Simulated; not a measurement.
# Si on Hf(0001): change of the work function

How does Si on the fcc site change the work function of Hf(0001) as the layer fills?

Method: plane-wave DFT, PBE, built-in PAW.

This is a report of a sequence of runs, with most program output left out.

## 1. Starting point

The cell holds 4 atoms: 4 Hf. Its edges and angles: a = 3.200 Å, b = 3.200 Å, c = 25.594 Å, α = 90.0°, β = 90.0°, γ = 60.0°. Vacuum lies along c.

## 2. The clean slab

The bare slab comes first, as the zero from which every change is counted. The two lowest layers are held at bulk places and the upper ones relax. The dipole correction removes the false field that a one-sided slab makes across the periodic vacuum, so each face gets a flat vacuum level of its own.

Input file input.yaml:

```yaml
crystal:
  lattice:
    - [3.2, 0.0, 0.0]
    - [1.6, 2.7712812921, 0.0]
    - [0.0, 0.0, 25.5936]
  atoms:
    - { symbol: Hf, position: [0.6666666667, 0.6666666667, 0.3516504126] }
    - { symbol: Hf, position: [0.0, 0.0, 0.4505501375] }
    - { symbol: Hf, position: [0.6666666667, 0.6666666667, 0.5494498625] }
    - { symbol: Hf, position: [0.0, 0.0, 0.6483495874] }
kpoints:
  mp_grid: { grid: [12, 12, 1] }
hamiltonian:
  xc: pbe
scf:
  occupations: { method: fermi_dirac, width: 0.1 }
  convergence: { dr2_threshold: 1.0e-08 }
efield:
  axis: 3
  dipole_correction: true
  ramp_position: 0.97
  ramp_width: 0.06
relax:
  f_tol: 0.02
  max_steps: 60
  constraints: [{ sites: [0, 1] }]
output:
  write_potential: true
  write_density: true
  volumetric_format: npy
```

Command:

```bash
$ dft run input.yaml --threads 4 --pin off --max-ram 16384MiB --backend cpu --events-out ev --progress --plain --runs-dir out
```

Elapsed: 33 s, on 4 threads of Arm Neoverse V1, shared host; peak memory 0.71 GiB; 2.1 min of CPU time.

The steps of the relaxation:

```
step  energy less that of the first step (eV)  largest force component (eV/Å)
   1                                   0.0000                          0.8192
   2                                   0.0064                          1.1135
   3                                  -0.0592                          0.1717
   4                                  -0.0611                          0.0471
   5                                  -0.0613                          0.0017
```

Relaxation step 2 was tried and not accepted.

The run keeps the 6 symmetry operations that it works with, so distortions that break them were not tested.

The atoms that moved most (Å):

```
atom     dx     dy      dz  length
 Hf3  0.000  0.000   0.108   0.108
 Hf4  0.000  0.000  -0.043   0.043
```

Final coordinates:

```xyz
4
Lattice="3.2000 0.0000 0.0000 1.6000 2.7713 0.0000 0.0000 0.0000 25.5936" Properties=species:S:1:pos:R:3
Hf    3.2000    1.8475    9.0000
Hf    0.0000    0.0000   11.5312
Hf    3.2000    1.8475   14.1708
Hf    0.0000    0.0000   16.5502
```

Numbers from this step:

```
energy at zero smearing        : -62883.4700 eV
work function, upper face      : 4.332 eV
work function, lower face      : 4.381 eV
dipole along the normal        : 0.002372 e·Å
step between the vacuum levels : -0.04841 eV
```

Running mean over 2.5312 Å of the planar mean; the ramp of the sawtooth is left out. Electron's electrostatic potential energy less the Fermi level against z:

```
z (Å)  electron's electrostatic potential energy less the Fermi level (eV)
    3                                                                 4.38
    4                                                                 4.38
    5                                                                 4.35
    6                                                                 4.13
    7                                                                 2.31
    8                                                                -4.04
    9                                                                -7.41
   10                                                                -7.30
   11                                                                -7.26
   12                                                                -7.07
   13                                                                -6.68
   14                                                                -7.23
   15                                                                -8.07
   16                                                                -7.96
   17                                                                -6.75
   18                                                               -0.937
   19                                                                 3.51
   20                                                                 4.24
   21                                                                 4.32
   22                                                                 4.33
```

The relaxation took 5 steps and lowered the energy by 0.061 eV; the largest force on the free atoms ends at 0.0017 eV/Å.

The work function of the upper face is 4.33 eV.

## 3. The covered slab, k-mesh 4×4×1, coverage 0.111 ML

System of this step: Si/Hf(0001). The cell holds 37 atoms: 36 Hf and 1 Si. Its edges and angles: a = 9.600 Å, b = 9.600 Å, c = 27.845 Å, α = 90.0°, β = 90.0°, γ = 60.0°. Vacuum lies along c.

The clean slab as it ended is repeated in the plane and the adsorbate is set on one face; the cell's size fixes the coverage, and the k-mesh shrinks with it to keep the sampling density about even. Adsorbate and upper layers relax, since the dipole depends on the height.

Input file input.yaml:

```yaml
crystal:
  lattice:
    - [9.6, 0.0, 0.0]
    - [4.8, 8.3138438763, 0.0]
    - [0.0, 0.0, 27.8446453161]
  atoms:
    - { symbol: Hf, position: [0.2222222222, 0.2222222222, 0.32322193] }
    - { symbol: Hf, position: [0.0, 0.0, 0.4141263021] }
    - { symbol: Hf, position: [0.2222222222, 0.2222222222, 0.5089239925] }
    - { symbol: Hf, position: [0.0, 0.0, 0.5943769855] }
    - { symbol: Hf, position: [0.2222222222, 0.5555555556, 0.32322193] }
    - { symbol: Hf, position: [0.0, 0.3333333333, 0.4141263021] }
    - { symbol: Hf, position: [0.2222222222, 0.5555555556, 0.5089239925] }
    - { symbol: Hf, position: [0.0, 0.3333333333, 0.5943769855] }
[... 25 atom lines left out ...]
    - { symbol: Hf, position: [0.6666666667, 0.6666666667, 0.4141263021] }
    - { symbol: Hf, position: [0.8888888889, 0.8888888889, 0.5089239925] }
    - { symbol: Hf, position: [0.6666666667, 0.6666666667, 0.5943769855] }
    - { symbol: Si, position: [0.1111111111, 0.1111111111, 0.67677807] }
kpoints:
  mp_grid: { grid: [4, 4, 1] }
hamiltonian:
  xc: pbe
scf:
  occupations: { method: fermi_dirac, width: 0.1 }
  convergence: { dr2_threshold: 1.0e-08 }
efield:
  axis: 3
  dipole_correction: true
  ramp_position: 0.97
  ramp_width: 0.06
relax:
  f_tol: 0.02
  max_steps: 60
  constraints:
    - { sites: [0, 1, 4, 5, 8, 9, 12, 13, 16, 17, 20, 21, 24, 25, 28, 29, 32, 33] }
output:
  write_potential: true
  write_density: true
  volumetric_format: npy
```

Wall time 26 min (4 threads); peak memory 9.2 GiB; 1.7 h of CPU time.

The steps of the relaxation:

```
step  energy less that of the first step (eV)  largest force component (eV/Å)
   1                                   0.0000                          1.7935
   2                                  -0.3753                          0.8283
   3                                  -0.4507                          0.2983
   4                                  -0.4698                          0.0295
   5                                  -0.4704                          0.0116
```

The run keeps the 6 symmetry operations that it works with, so distortions that break them were not tested.

The atoms that moved most (Å):

```
atom      dx      dy      dz  length
Si37   0.000   0.000  -0.418   0.418
Hf20  -0.011  -0.006   0.066   0.067
Hf32   0.011  -0.006   0.066   0.067
Hf24   0.000   0.012   0.066   0.067
Hf31   0.000   0.021  -0.037   0.043
Hf35  -0.018  -0.011  -0.037   0.043
Hf23   0.018  -0.011  -0.037   0.043
Hf15   0.000   0.000   0.029   0.029
```

The relaxed structure:

```xyz
37
Lattice="9.6000 0.0000 0.0000 4.8000 8.3138 0.0000 0.0000 0.0000 27.8446" Properties=species:S:1:pos:R:3
Hf    3.2000    1.8475    9.0000
Hf    0.0000    0.0000   11.5312
Hf    3.2138    1.8555   14.1655
Hf   -0.0226   -0.0131   16.5558
Hf    4.8000    4.6188    9.0000
Hf    1.6000    2.7713   11.5312
Hf    4.8004    4.6186   14.2001
Hf    1.6000    2.7974   16.5558
Hf    6.4000    7.3901    9.0000
Hf    3.2000    5.5426   11.5312
Hf    6.4000    7.3742   14.1655
Hf    3.1835    5.5521   16.5559
Hf    6.4000    1.8475    9.0000
Hf    3.2000    0.0000   11.5312
Hf    6.4000    1.8480   14.2001
Hf    3.2226   -0.0131   16.5558
Hf    8.0000    4.6188    9.0000
Hf    4.8000    2.7713   11.5312
Hf    7.9996    4.6186   14.2001
Hf    4.7894    2.7652   16.6158
Hf    9.6000    7.3901    9.0000
Hf    6.4000    5.5426   11.5312
Hf    9.6183    7.3795   14.1337
Hf    6.4000    5.5548   16.6158
Hf    9.6000    1.8475    9.0000
Hf    6.4000    0.0000   11.5312
Hf    9.5862    1.8555   14.1655
Hf    6.4000   -0.0191   16.5559
Hf   11.2000    4.6188    9.0000
Hf    8.0000    2.7713   11.5312
Hf   11.2000    4.6399   14.1337
Hf    8.0106    2.7652   16.6158
Hf   12.8000    7.3901    9.0000
Hf    9.6000    5.5426   11.5312
Hf   12.7817    7.3795   14.1337
Hf    9.6165    5.5521   16.5559
Si    1.6000    0.9238   18.4265
```

This step gave:

* energy at zero smearing: -566587.1905 eV
* work function, upper face: 4.550 eV
* work function, lower face: 4.369 eV
* dipole along the normal: -0.07984 e·Å
* step between the vacuum levels: 0.1810 eV

Running mean over 2.5312 Å of the planar mean; the ramp of the sawtooth is left out. Electron's electrostatic potential energy less the Fermi level against z:

```
z (Å)  electron's electrostatic potential energy less the Fermi level (eV)
    4                                                                 4.37
    5                                                                 4.34
    6                                                                 4.11
    7                                                                 2.30
    8                                                                -4.05
    9                                                                -7.41
   10                                                                -7.30
   11                                                                -7.26
   12                                                                -7.08
   13                                                                -6.71
   14                                                                -7.23
   15                                                                -7.91
   16                                                                -7.82
   17                                                                -7.01
   18                                                                -1.76
   19                                                                 2.84
   20                                                                 4.15
   21                                                                 4.51
   22                                                                 4.55
   23                                                                 4.55
   24                                                                 4.55
```

The relaxation took 5 steps and lowered the energy by 0.47 eV; the largest force on the free atoms ends at 0.012 eV/Å.

The covered face has 4.55 eV, +0.22 eV against the clean one; the bare back face has moved by -0.01 eV, a measure of how thin the slab is.

(Continued in part 2 of 3.)

[Logs are printed without paths, hosts, clocks, repeated set-up lines and the standing remarks that a program may print on its own settings, such as how far it seeks lower states.]

[Hosts, paths, dates, database ids (printed as entryN), source tags and the programs' standing remarks are cut or masked in the printed files.]

[Maps of the electrostatic potential energy from the program leave out the sawtooth potential of an applied field or a dipole correction, so their vacuum need not be flat; planar profiles and work functions include it.]
